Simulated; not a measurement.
The electronic bands computed for GaAs wire along [110], 24 atoms a period, H-terminated.

Computed with an electronic-structure code: DFT PBE, plane waves, PAW; relaxation at a fixed period; PAW set soft_1. Run with stretch 0.97, cutoff 420 eV, 1×1×15 k-mesh, Fermi-Dirac occupations, smearing width 0.05 eV, PAW set soft 1. Values taken over the cell's volume include its vacuum. The program's warnings: k point list ram cut and stress SCF threshold loose.

The electronic bands at the labelled points (eV, zero at the Fermi level; v1 is the highest filled band, c1 the lowest empty one):

| point | v4 | v3 | v2 | v1 | c1 | c2 | c3 | c4 |
| --- | --- | --- | --- | --- | --- | --- | --- | --- |
| Γ | -1.36 | -1.22 | -0.65 | -0.29 | 0.29 | 0.55 | 0.72 | 0.99 |
| halfway | -1.84 | -1.73 | -1.62 | -1.51 | 1.23 | 1.26 | 1.46 | 1.62 |
| Z | -2.25 | -2.24 | -2.11 | -2.01 | 0.85 | 0.95 | 1.16 | 1.26 |

Q: What are the main numbers here, and why do they look so?

The 352 valence electrons fill 176 bands exactly, which allows a gap. On this path the gap is direct, 0.59 eV, with the valence top at Γ and the conduction bottom at Γ.

The run (relaxation of atoms and bands, PBE, Ga3As3H4, 40 atoms, k-mesh 1×1×15, cutoff 420 eV) took 14 min on 8 threads of Arm Neoverse V1, shared host.

[Hosts, paths, dates, database ids (printed as entryN), source tags and the programs' standing remarks are cut or masked in the printed files.]
